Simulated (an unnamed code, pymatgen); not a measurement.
**Powder patterns of LaTlSeO with pymatgen**

Wanted: positions, intensities and indices of the lines of LaTlSeO. A made-up structure: cell and coordinates come from a PBE relaxation of a made-up starting structure.

Library: pymatgen 2026.9.24; kinematic powder neutron diffraction, constant wavelength, bound coherent scattering lengths of natural elements, Lorentz factor 1/(sin² θ cos θ), nuclear scattering alone.

## Run 1: neutrons of λ = 1.909 Å

POSCAR:

```
sample
1.0
    4.2917791300     0.0000000000     0.0000000000
    0.0000000000     4.2917791300     0.0000000000
    0.0000000000     0.0000000000    10.5942226400
Tl La Se O
2 2 2 2
Direct
0.50000000 0.50000000 0.50000000
0.00000000 0.00000000 0.50000000
0.50000000 0.00000000 0.10640000
0.00000000 0.50000000 0.89360000
0.00000000 0.50000000 0.26678000
0.50000000 0.00000000 0.73322000
0.00000000 0.00000000 0.00000000
0.50000000 0.50000000 0.00000000
```

File run.py:

```python
from pymatgen.analysis.diffraction.neutron import NDCalculator
from pymatgen.core import Structure

s = Structure.from_file("POSCAR")
print(s.composition.formula, "|", len(s), "sites | density %.3f g/cm^3" % s.density)
calc = NDCalculator(wavelength=1.909)
pat = calc.get_pattern(s, two_theta_range=(10, 80))
print("2theta      d       I   hkl x multiplicity")
for tt, d, i, hkls in zip(pat.x, pat.d_hkls, pat.y, pat.hkls):
    if i >= 1:
        print("%7.3f %7.4f %7.2f  " % (tt, d, i) + " ".join("(" + " ".join(map(str, h["hkl"])) + ")x%d" % h["multiplicity"] for h in hkls))
```

```console
$ python run.py
```

```text
La2 Tl2 Se2 O2 | 8 sites | density 7.459 g/cm^3
2theta      d       I   hkl x multiplicity
 10.338 10.5942    6.37  (0 0 1)x2
 20.762  5.2971   17.30  (0 0 2)x2
 27.768  3.9778    4.16  (1 0 1)x8
 31.363  3.5314    1.63  (0 0 3)x2
 33.266  3.3346   34.93  (1 0 2)x8
 38.195  2.9174   21.38  (1 1 1)x8
 40.978  2.7269   57.70  (1 0 3)x8
 42.248  2.6486   12.68  (0 0 4)x2
 42.506  2.6332  100.00  (1 1 2)x8
 52.822  2.1459   78.22  (2 0 0)x4
 53.549  2.1188    9.15  (0 0 5)x2
 53.980  2.1032    1.12  (2 0 1)x8
 57.153  1.9955   31.29  (1 1 4)x8
 57.360  1.9889   10.94  (2 0 2)x8
 60.317  1.8999    9.76  (1 0 5)x8
 60.716  1.8886    2.11  (2 1 1)x16
 62.730  1.8339    1.99  (2 0 3)x8
 63.868  1.8045   23.10  (2 1 2)x16
 66.654  1.7373    9.62  (1 1 5)x8
 68.945  1.6864   50.14  (2 1 3)x16
 69.846  1.6673   22.86  (2 0 4)x8
 77.426  1.5262   66.39  (1 1 6)x8
 77.960  1.5174   45.06  (2 2 0)x4
 78.555  1.5077   21.37  (2 0 5)x8
```

Time and hardware: 1.8 s on 4 threads of AMD EPYC 7B13 (Zen 3), with other jobs on the host, peak memory 0.16 GiB.

24 lines are printed; the strongest is 112 at 42.51° (d = 2.633 Å).

**Reading.** The cell of run 1 is tetragonal, P4/nmm. In the true structure no condition holds for general hkl: the lattice is primitive. Further conditions: hk0: h+k=2n (conditions on zones mark glide planes, those on rows screw axes). Absences alone leave P4/n and P4/nmm; intensities must choose among them.

[Logs are printed without paths, hosts, clocks, repeated set-up lines and the standing remarks that a program may print on its own settings, such as how far it seeks lower states.]

[A formula made up here can match a known compound.]
